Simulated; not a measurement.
# Stack of 1T-HfS2 under 1T-MnBrI, unshifted in a perpendicular field, part 2 of 4

Aim: how the stack of 1T-HfS2 under 1T-MnBrI, unshifted screens a field along its normal, and what the field does to its bands. A positive field points along +c.

Plane-wave DFT, PBE-D3(BJ), built-in PAW.

So far. Step 2 (Relaxation): The lattice constant a goes from 3.653 to 3.738 Å.

### 3. Single point, field 0

A sawtooth potential applies the field, turning back in the middle of the vacuum. With the dipole correction the typed value is the field outside the slab. The induced dipole is small, so the SCF threshold is tight.

The cell differs from the one that the last finished run ended in (c 49.992 → 27.344 Å).

Contents of input.yaml:

```yaml
crystal:
  lattice:
    - [3.7378391125, 0.0, 0.0]
    - [-1.8689195563, 3.2370636267, 0.0]
    - [0.0, 0.0, 27.3438094149]
  atoms:
    - { symbol: S, position: [0.6666666667, 0.3333333333, 0.329142142] }
    - { symbol: Hf, position: [0.0, 0.0, 0.3802600512] }
    - { symbol: S, position: [0.3333333333, 0.6666666667, 0.431553279] }
    - { symbol: I, position: [0.6666666667, 0.3333333333, 0.5481641389], spin: 0.13 }
    - { symbol: Mn, position: [0.0, 0.0, 0.61427629], spin: 4.31 }
    - { symbol: Br, position: [0.3333333333, 0.6666666667, 0.670857858], spin: 0.11 }
magnetization:
  spin_polarized: true
kpoints:
  mp_grid: { grid: [18, 18, 1] }
  band_path:
    path: [[0, 0, 0], [0.5, 0, 0], [0.33333333, 0.33333333, 0], [0, 0, 0]]
    npoints: 16
hamiltonian:
  xc: pbe
  dispersion: d3bj
scf:
  occupations: { method: fermi_dirac, width: 0.02585 }
  convergence: { dr2_threshold: 1.0e-10 }
efield:
  axis: 3
  dipole_correction: true
  ramp_position: 0.97
  ramp_width: 0.06
  amplitude: 0
output:
  dos: { projected: true, e_range: [-6, 5] }
  bader: true
  write_potential: true
  write_density: true
  volumetric_format: npy
  elf: true
```

Launch:

```console
$ dft run input.yaml --threads 4 --pin off --max-ram 12288MiB --backend cpu --events-out ev --progress --plain --runs-dir out
```

Numbers of over 12 decimals in the logs are rounded to 6 here.

Output:

```text
[...]
Crystal: 6 atoms, lattice volume = 330.850 Å³
Basis set: ecut = 420 eV, 6523 PW (Γ)
Bands: 49, of which v1, the nominal top of the filled ones, is band 39 counted from 1 (38 counted from 0)
Symmetry: 6 space group operations
k-points: 37 of 324 (time reversal used)
[...]
Starting moments: Σ|m| = 4.55 μB on 3 of 6 sites
[...]
SCF iter   1: F=—  HF=-31728.474333 eV  |F-HF|=—  |Δ(HF+E_count)|=         —  Δρ=2.04e-2 (↑2.04e-2 ↓1.40e-2)  dr2=3.94e0  dr2_m=3.27e-1  M=4.915 μB ∫|m|=4.917 μB  β_m=1.00  ethr=3.10e-3  p=-0.000 e·Å  D=-1.27e-6 V/Å  ΔV_dip=0.00 eV  dr2_dipole=6.70e-2  V_vac-E_F(+/−)=5.21/5.21 eV  ⟨swp⟩=11.3  Hψ=17510  notcnv=0  defer=1
[...]
efield: sawtooth ramp at fractional position 0.9700 (set: `efield.ramp_position`, or a place that a band, a saddle search or an elastic batch's reference lends), width 0.0600; the density the first Hamiltonian is built on has a dipole p = -0.000 e·Å; the dipole correction subtracts the counter field D = -1.27e-6 V/Å, which shifts the + side's vacuum level by +0.00 eV against the − side's; the planar-averaged density in the ramp window peaks in size at 4.9e-6 e/Å³
[...]
SCF iter   2: F=—  HF=-31728.109550 eV  |F-HF|=—  |Δ(HF+E_count)|=   3.65e-1  Δρ=8.70e-3 (↑8.33e-3 ↓8.70e-3)  dr2=1.32e0  dr2_m=9.85e-4  M=4.958 μB ∫|m|=4.961 μB  β_m=0.39  ethr=3.10e-3  p=0.013 e·Å  D=6.94e-3 V/Å  ΔV_dip=-0.19 eV  dr2_dipole=1.08e-2  V_vac-E_F(+/−)=4.79/4.98 eV  ⟨swp⟩=2.7  Hψ=5854  notcnv=0  defer=277
density mixer auto → msr1: a metal under ldos (density of states about μ 0.38 of a free-electron gas's, 60 screened modes)
SCF iter   3: F=—  HF=-31728.203775 eV  |F-HF|=—  |Δ(HF+E_count)|=   9.42e-2  Δρ=6.45e-3 (↑5.94e-3 ↓6.45e-3)  dr2=1.68e-1  dr2_m=7.10e-2  M=4.988 μB ∫|m|=4.990 μB  β_m=0.65  ethr=1.72e-3  p=0.012 e·Å  D=6.79e-3 V/Å  ΔV_dip=-0.19 eV  dr2_dipole=2.25e-5  V_vac-E_F(+/−)=4.77/4.95 eV  ⟨swp⟩=3.0  Hψ=6039  notcnv=0  defer=277
[...]
SCF iter  14: F=-31728.352415 eV  HF=-31728.352415 eV  |F-HF|=7.28e-11  |Δ(HF+E_count)|=  3.57e-10  Δρ=1.04e-7 (↑1.04e-7 ↓9.87e-8)  dr2=3.83e-11  dr2_m=2.60e-11  M=4.990 μB ∫|m|=4.992 μB  ethr=1.00e-12  p=0.001 e·Å  D=6.91e-4 V/Å  ΔV_dip=-0.02 eV  dr2_dipole=1.47e-13  V_vac-E_F(+/−)=5.01/5.03 eV  ⟨swp⟩=12.1  Hψ=16337  notcnv=0
SCF 1 converged in 14 iterations: F = -31728.352415 eV  dr2 = 3.83e-11
[...]
NSCF: frozen V_eff on 49 k-points
efield: sawtooth ramp at fractional position 0.9700 (kept from the solve that this one continues, or follows in the run), width 0.0600; the density the first Hamiltonian is built on has a dipole p = 0.001 e·Å; the dipole correction subtracts the counter field D = 6.91e-4 V/Å, which shifts the + side's vacuum level by -0.02 eV against the − side's; the planar-averaged density in the ramp window peaks in size at 5.0e-6 e/Å³
SCF converged after 14 iterations
Magnetization: 4.9905 μB (40.9952 up, 36.0048 down)
Absolute magnetization: 4.9915 μB (∫|ρ↑−ρ↓|, with the PAW one-centre terms)
[...]
Per-site moments (μB) at R_I (Å): [(0.0010943, 1.060604), (0.00362779, 1.060604), (0.00167793, 1.061681), (0.131411, 1.161254), (4.315461, 1.095328), (0.114826, 1.095328)]
Free energy (F): -31728.352415 eV
[...]
Internal energy: -31728.351149 eV  (E = F + TS)
E sigma→0 (E₀):  -31728.351782 eV
Entropy (-TS):   -0.001267 eV (-0.211 meV/atom)
Fermi energy:    1.262245 eV
Dipole field:    D = 0.000691 V/Å  (p = 0.001264 e·Å, saw-weighted, corrected)
Work function:   Φ+ = 5.0138 eV   Φ− = 5.0328 eV
Levels:          The Fermi level and band energies are counted from a zero that moves with the ramp; work functions are not
[...]
--- Band table (eV; the first three rows and the last of 74) ---
  k-point 0 ↑: bands = [... 35 lower, -0.3344, -0.3344, -0.2900, -0.2900, 1.2715, 1.2715, 1.8329, 1.8329, ... 6 higher]
  k-point 1 ↑: bands = [... 35 lower, -0.5025, -0.3960, -0.3837, -0.3227, 1.1032, 1.2395, 1.8655, 1.9406, ... 6 higher]
  k-point 2 ↑: bands = [... 35 lower, -0.5982, -0.5954, -0.4331, -0.3581, 0.7171, 1.1548, 1.8656, 2.2100, ... 6 higher]
  k-point 36 ↓: bands = [... 35 lower, -1.5447, 2.3909, 2.6907, 2.7047, 2.7432, 3.1475, 3.3932, 3.4553, ... 6 higher]
--- Bader charges: 6 sites ---
  site symbol  charge [e]  shift [e]    m [muB]
     0      S     -1.0865     0.0004     0.0027
     1     Hf      2.1646     0.0008     0.0053
     2      S     -1.0993     0.0004     0.0080
     3      I     -0.4861     0.0006     0.2677
     4     Mn      1.1148     0.0013     4.4756
     5     Br     -0.6074     0.0007     0.2311
  estimated error of the sums over rays = 7.8e-4 e
```

It took 42 s on 4 threads of Intel Xeon 6975P-C (Granite Rapids), shared host; peak memory 1.6 GiB; 2.7 min of CPU time.

The column dr2 measures how far the density is from self-consistency, as an energy; F and HF (Harris–Foulkes) agree once it is small.

This step gave:

| Quantity | Value |
| --- | --- |
| energy at zero smearing | -31728.3518 eV |
| total moment | 4.990 μB |
| site moments | 0.001094, 0.003628, 0.001678, 0.1314, 4.315, 0.1148 μB |
| work function, upper face | 5.014 eV |
| dipole along the normal | 0.001264 e·Å |

Running mean over a fixed 2.7 Å (it still follows the layers) of the planar mean; the ramp of the sawtooth is left out. The electron's electrostatic potential energy less the Fermi level by z:

z (Å), electron's electrostatic potential energy less the Fermi level (eV) and a bar from the least value:
```
        4       5.03 ##############################
        5       5.03 ##############################
        6       5.01 ##############################
        7       4.43 #############################
        8       0.85 ####################
        9      -4.16 #########
       10      -8.03 
       11      -7.69 #
       12      -3.16 ###########
       13       0.45 ###################
       14       0.54 ####################
       15      -2.14 ##############
       16      -4.68 ########
       17      -5.98 #####
       18      -5.71 #####
       19      -1.77 ##############
       20       3.09 ##########################
       21       4.93 ##############################
       22       5.01 ##############################
       23       5.01 ##############################
       24       5.01 ##############################
```

The density of states has structure finer than the step of the table below, so its rows give means over 0.2 eV, whole bins alone (the curve runs from -6 to 1.99 eV). Peaks (eV: height): total -4.76: 15.1, -4.15: 12.0, -4.04: 13.9, -3.82: 15.7, -3.41: 12.3, -2.72: 13.1, -2.50: 12.2; up -4.15: 10.4, -4.04: 9.52, -3.82: 8.11, -3.63: 7.89, -2.72: 9.06, -2.50: 9.80, -0.73: 7.27; down -4.76: 11.3, -4.57: 7.30, -3.82: 7.58, -3.44: 7.46, 1.66: 8.35, 1.88: 8.24, 1.97: 7.28.

Table of density of states by energy, zero at the Fermi level; means over each step; values in states/eV a cell:

| energy (eV) | total | up | down |
| --- | --- | --- | --- |
| -5.8 | 2.10 | 1.51 | 0.589 |
| -5.6 | 2.89 | 2.18 | 0.718 |
| -5.4 | 5.00 | 2.97 | 2.03 |
| -5.2 | 3.85 | 1.75 | 2.10 |
| -5.0 | 5.83 | 3.22 | 2.61 |
| -4.8 | 7.67 | 2.99 | 4.68 |
| -4.6 | 7.11 | 3.84 | 3.28 |
| -4.4 | 5.73 | 3.17 | 2.55 |
| -4.2 | 7.07 | 5.71 | 1.36 |
| -4.0 | 8.36 | 4.82 | 3.53 |
| -3.8 | 7.78 | 3.82 | 3.96 |
| -3.6 | 7.03 | 4.11 | 2.93 |
| -3.4 | 8.53 | 3.94 | 4.59 |
| -3.2 | 7.38 | 3.96 | 3.42 |
| -3.0 | 7.31 | 3.67 | 3.64 |
| -2.8 | 9.28 | 4.97 | 4.31 |
| -2.6 | 7.92 | 4.64 | 3.28 |
| -2.4 | 7.00 | 4.55 | 2.45 |
| -2.2 | 5.49 | 3.73 | 1.76 |
| -2.0 | 4.24 | 2.46 | 1.78 |
| -1.8 | 3.69 | 2.16 | 1.53 |
| -1.6 | 2.58 | 1.29 | 1.29 |
| -1.4 | 0.447 | 0 | 0.447 |
| -1.2 | 1.45 | 1.11 | 0.338 |
| -1.0 | 2.60 | 2.33 | 0.269 |
| -0.8 | 2.85 | 2.84 | 0.00611 |
| -0.6 | 2.15 | 2.15 | 0 |
| -0.4 | 0.972 | 0.972 | 0 |
| -0.2 | 0.502 | 0.502 | 0 |
| 0.0 | 0.481 | 0.345 | 0.136 |
| 0.2 | 1.47 | 0.724 | 0.745 |
| 0.4 | 1.66 | 0.824 | 0.834 |
| 0.6 | 3.58 | 1.37 | 2.21 |
| 0.8 | 3.71 | 1.18 | 2.53 |
| 1.0 | 4.62 | 1.18 | 3.44 |
| 1.2 | 3.42 | 0.695 | 2.72 |
| 1.4 | 3.82 | 0.473 | 3.35 |
| 1.6 | 6.06 | 0.755 | 5.31 |
| 1.8 | 4.89 | 1.00 | 3.89 |

Projected DOS per atom over height of the atomic layer and energy from the Fermi level. Layers: S Hf S I Mn Br from below.

Ten even steps from '_' (0.00 states/eV) to '@' (3.15 states/eV), each cell a mean:
```
__==____@@__
__::____@@__
__==____++__
__**____--__
__--________
__..________
______..____
______----..
______::::..
______..____
::__::::....
::__::--++..
==..====##::
--..--++##==
==::======++
==--==--::==
======::==++
--..::::--++
==--++--..==
....::--..==
....::::..--
......____..
```
Columns: height of the atomic layer (Å) from 9 to 18.3 (not evenly spaced); rows upwards: energy from the Fermi level (eV) from -5.96 to 1.96.

Projected DOS per atom, spin up over height of the atomic layer and energy from the Fermi level. Layers: S Hf S I Mn Br from below.

Ten even steps from '_' (0.00 states/eV) to '@' (2.34 states/eV), each cell a mean:
```
__--________
__..________
__--________
__==________
__::________
____________
______::..__
______====..
______::--..
____________
..__......::
..__..::**::
--__--..@@..
::__....%%..
--..--::++..
--::::::::..
::::::::**==
::......====
--::--....::
......--..--
..........--
______......
```
Columns: height of the atomic layer (Å) from 9 to 18.3 (not evenly spaced); rows upwards: energy from the Fermi level (eV) from -5.96 to 1.96.

Projected DOS per atom, spin down over height of the atomic layer and energy from the Fermi level. Layers: S Hf S I Mn Br from below.

Values in states/eV, 22 rows by 6 columns, each cell a mean:
```
0.12 0.75 0.11 0.19 3.08 0.18
0.07 0.45 0.07 0.09 3.15 0.06
0.07 0.69 0.06 0.05 1.89 0.04
0.10 1.01 0.09 0.02 1.06 0.03
0.08 0.62 0.08 0.00 0.08 0.00
0.03 0.19 0.03 0.00 0.00 0.00
0.00 0.00 0.00 0.00 0.00 0.00
0.00 0.00 0.00 0.01 0.00 0.00
0.00 0.00 0.00 0.22 0.04 0.03
0.10 0.00 0.11 0.34 0.06 0.03
0.45 0.04 0.46 0.54 0.09 0.04
0.46 0.08 0.47 0.68 0.10 0.05
0.68 0.17 0.67 1.05 0.14 0.42
0.61 0.20 0.55 1.21 0.32 1.05
0.76 0.33 0.68 0.63 0.23 1.46
0.70 0.47 0.63 0.40 0.13 1.15
0.69 0.65 0.67 0.23 0.08 0.70
0.55 0.32 0.50 0.34 0.08 0.61
0.67 0.47 0.76 0.73 0.16 0.84
0.25 0.24 0.36 0.50 0.24 0.75
0.29 0.31 0.36 0.22 0.10 0.24
0.17 0.21 0.19 0.00 0.00 0.00
```
Columns: height of the atomic layer (Å) from 9 to 18.3 (not evenly spaced); rows upwards: energy from the Fermi level (eV) from -5.96 to 1.96.

Deep bands are left out, so band numbers here count from the lowest band kept and differ from the log's. Electronic bands along the path, in eV, zero at the Fermi level; # counts the bands kept:

| point | up #16 | up #17 | up #18 | up #19 | down #11 | down #12 | down #13 | down #14 |
| --- | --- | --- | --- | --- | --- | --- | --- | --- |
| Γ | 0.01 | 0.01 | 0.57 | 0.57 | -0.89 | -0.89 | 0.57 | 0.57 |
| halfway | -1.11 | -0.36 | 0.34 | 1.76 | -1.75 | -1.56 | 0.34 | 0.78 |
| M | -0.70 | -0.50 | 0.03 | 2.28 | -2.42 | -2.02 | 0.04 | 0.51 |
| halfway | -1.05 | -0.72 | 0.74 | 2.09 | -2.80 | -2.52 | 0.72 | 0.95 |
| K | -1.24 | -0.82 | 1.12 | 2.11 | -3.01 | -2.81 | 1.13 | 1.43 |
| halfway | -0.99 | -0.77 | 0.98 | 1.29 | -2.12 | -1.79 | 0.96 | 1.07 |
| Γ | 0.01 | 0.01 | 0.57 | 0.57 | -0.89 | -0.89 | 0.57 | 0.57 |

Spin density in the ca plane at fractional y = 0.000, with atoms of Hf and Mn within 0.2 Å of it.

Values in e/Å³, 6 rows by 16 columns, each cell a mean:
```
0.0 0.0 0.0 0.0 0.0 0.0 0.0 0.0 0.0 0.0 0.2 2.6 0.2 0.0 0.0 0.0
0.0 0.0 0.0 0.0 0.0 0.0 0.0 0.0 0.0 0.0 0.0 0.2 0.0 0.0 0.0 0.0
0.0 0.0 0.0 0.0 0.0 0.0 0.0 0.0 0.0 0.0 0.0 0.0 0.0 0.0 0.0 0.0
0.0 0.0 0.0 0.0 0.0 0.0 0.0 0.0 0.0 0.0 0.0 0.0 0.0 0.0 0.0 0.0
0.0 0.0 0.0 0.0 0.0 0.0 0.0 0.0 0.0 0.0 0.1 0.4 0.1 0.0 0.0 0.0
0.0 0.0 0.0 0.0 0.0 0.0 0.0 0.0 0.0 0.0 0.3 4.2 0.3 0.0 0.0 0.0
```
Columns run along c (16.0 Å, from fractional 0.20 to 0.78 of the cell), rows up along a (3.7 Å). Atoms in or near the plane, at fractional coordinates: Hf at (0.38, 0.00), Mn at (0.61, 0.00).

Valence density in the ca plane at fractional y = 0.000, with atoms of Hf and Mn within 0.2 Å of it. It is the smooth field of the valence electrons, not physical close to the nuclei.

Ten steps, logarithmic in the rise over the least value, from '0' (0 e/Å³) to '9' (28 e/Å³), each cell a mean:
```
00000000000369973100000000001368841000000000
00000000000146642100000000001135421000000000
00000000001112211110000001111111111110000000
00000000011111111111000011111100011111000000
00000000111110011111000011221100011111000000
00000000111111011111000011221100011111000000
00000000011111111110000001111111111110000000
00000000001124431100000000111123211000000000
00000000000258862000000000001257631000000000
00000000000379984100000000001379851000000000
```
Columns run along c (16.0 Å, from fractional 0.20 to 0.78 of the cell), rows up along a (3.7 Å). Atoms in or near the plane, at fractional coordinates: Hf at (0.38, 0.00), Mn at (0.61, 0.00).

Electrostatic potential energy in the ca plane at fractional y = 0.000, with atoms of Hf and Mn within 0.2 Å of it. With pseudopotentials it is smooth inside the atoms' cores, unlike the true potential.

Ten even steps from '0' (-41 eV) to '9' (6 eV), each cell a mean:
```
99999999999999999999862000268999999999871000
99999999999999999999875212578999999999985214
99999999999999999999987656789999999988888778
99999999999999999999888888888999999887889989
99999999999999999998888999888899999876789999
99999999999999999999888888888999999877889999
99999999999999999999988777889999999988888888
99999999999999999999986434689999999999987546
99999999999999999999873000378999999999973001
99999999999999999999861010168999999999861000
```
Columns run along c (16.0 Å, from fractional 0.06 to 0.65 of the cell; values clipped at the 3rd and 97th percentile), rows up along a (3.7 Å). Atoms in or near the plane, at fractional coordinates: Hf at (0.38, 0.00), Mn at (0.61, 0.00).

The work function of the upper face is 5.01 eV.

### 4. Single point, field 0.1 V/Å

input.yaml: that of step 3 with these lines changed.

```diff
@@ -30,6 +30,4 @@
   ramp_width: 0.06
-  amplitude: 0
+  amplitude: 0.1
 output:
-  dos: { projected: true, e_range: [-6, 5] }
-  bader: true
   write_potential: true
@@ -37,2 +35 @@
   volumetric_format: npy
-  elf: true
```

Output:

```text
[...]
Crystal: 6 atoms, lattice volume = 330.850 Å³
Basis set: ecut = 420 eV, 6523 PW (Γ)
Bands: 49, of which v1, the nominal top of the filled ones, is band 39 counted from 1 (38 counted from 0)
Symmetry: 6 space group operations
k-points: 37 of 324 (time reversal used)
[...]
Starting moments: Σ|m| = 4.55 μB on 3 of 6 sites
[...]
k-point 1 ↑: bands = [... 35 lower, -0.5248, -0.4175, -0.3629, -0.3013, 1.1112, 1.2472, 1.8439, 1.9191, ... 6 higher]
  k-point 2 ↑: bands = [... 35 lower, -0.6220, -0.5856, -0.4418, -0.3349, 0.7258, 1.1630, 1.8435, 2.1883, ... 6 higher]
  k-point 36 ↓: bands = [... 35 lower, -1.5440, 2.3691, 2.7039, 2.7185, 2.7548, 3.1537, 3.3749, 3.4413, ... 6 higher]
[key lines of the parts left out:]
SCF converged after 14 iterations
Magnetization: 4.9857 μB (40.9929 up, 36.0071 down)
Free energy (F): -31728.356113 eV
Fermi energy:    1.251393 eV
Dipole field:    D = 0.039796 V/Å  (p = 0.072762 e·Å, saw-weighted, corrected)
```

It took 34 s on 4 threads; peak memory 1.7 GiB.

The dipole is 0.0728 e·Å, 0.0715 e·Å from its value without field.

### 5. Atoms held, field -0.1 V/Å

input.yaml: that of step 4 with these lines changed.

```diff
@@ -30,3 +30,3 @@
   ramp_width: 0.06
-  amplitude: 0.1
+  amplitude: -0.1
 output:
```

Output:

```text
[...]
Crystal: 6 atoms, lattice volume = 330.850 Å³
Basis set: ecut = 420 eV, 6523 PW (Γ)
Bands: 49, of which v1, the nominal top of the filled ones, is band 39 counted from 1 (38 counted from 0)
Symmetry: 6 space group operations
k-points: 37 of 324 (time reversal used)
[...]
Starting moments: Σ|m| = 4.55 μB on 3 of 6 sites
[...]
k-point 1 ↑: bands = [... 35 lower, -0.4787, -0.4054, -0.3817, -0.3382, 1.0911, 1.2276, 1.8907, 1.9657, ... 6 higher]
  k-point 2 ↑: bands = [... 35 lower, -0.6129, -0.5714, -0.4187, -0.3855, 0.7044, 1.1425, 1.8912, 2.2353, ... 6 higher]
  k-point 36 ↓: bands = [... 35 lower, -1.5473, 2.4161, 2.6729, 2.6863, 2.7270, 3.1368, 3.4084, 3.4725, ... 6 higher]
[key lines of the parts left out:]
SCF converged after 16 iterations
Magnetization: 4.9947 μB (40.9974 up, 36.0026 down)
Free energy (F): -31728.355843 eV
Fermi energy:    1.272144 eV
Dipole field:    D = -0.038117 V/Å  (p = -0.069693 e·Å, saw-weighted, corrected)
```

Run time: 35 s. Hardware: 4 threads; peak memory 1.7 GiB; 2.3 min of CPU time.

The dipole is -0.0697 e·Å, -0.0710 e·Å from its value without field, and the gap 0.061 eV.

### 6. Single point, field 0.5 V/Å

input.yaml: that of step 5 with these lines changed.

```diff
@@ -30,3 +30,3 @@
   ramp_width: 0.06
-  amplitude: -0.1
+  amplitude: 0.5
 output:
```

Output:

```text
[...]
Crystal: 6 atoms, lattice volume = 330.850 Å³
Basis set: ecut = 420 eV, 6523 PW (Γ)
Bands: 49, of which v1, the nominal top of the filled ones, is band 39 counted from 1 (38 counted from 0)
Symmetry: 6 space group operations
k-points: 37 of 324 (time reversal used)
[...]
Starting moments: Σ|m| = 4.55 μB on 3 of 6 sites
[...]
k-point 1 ↑: bands = [... 35 lower, -0.6072, -0.5034, -0.2930, -0.2275, 1.1252, 1.2603, 1.7677, 1.8434, ... 6 higher]
  k-point 2 ↑: bands = [... 35 lower, -0.7090, -0.6046, -0.4322, -0.2626, 0.7436, 1.1776, 1.7652, 2.1119, ... 6 higher]
  k-point 36 ↓: bands = [... 35 lower, -1.5509, 2.2918, 2.7353, 2.7520, 2.7800, 3.1547, 3.2964, 3.3968, ... 6 higher]
[key lines of the parts left out:]
SCF converged after 15 iterations
Magnetization: 4.9643 μB (40.9822 up, 36.0178 down)
Free energy (F): -31728.442771 eV
Fermi energy:    1.201797 eV
Dipole field:    D = 0.197459 V/Å  (p = 0.361032 e·Å, saw-weighted, corrected)
```

The job ended after 35 s (4 threads; peak memory 1.7 GiB; 2.3 min of CPU time).

The dipole is 0.361 e·Å, 0.360 e·Å from its value without field.

(Continued in part 3 of 4.)

[Logs are printed without paths, hosts, clocks, repeated set-up lines and the standing remarks that a program may print on its own settings, such as how far it seeks lower states.]

[Hosts, paths, dates, database ids (printed as entryN), source tags and the programs' standing remarks are cut or masked in the printed files.]

[Maps of the electrostatic potential energy from the program leave out the sawtooth potential of an applied field or a dipole correction, so their vacuum need not be flat; planar profiles and work functions include it.]

[The density of states shown here was stored with 400 of the rows of the run's finer table, so its peaks can read low, often by over a quarter, or be missed, and its means over a window can be off by a tenth or more.]
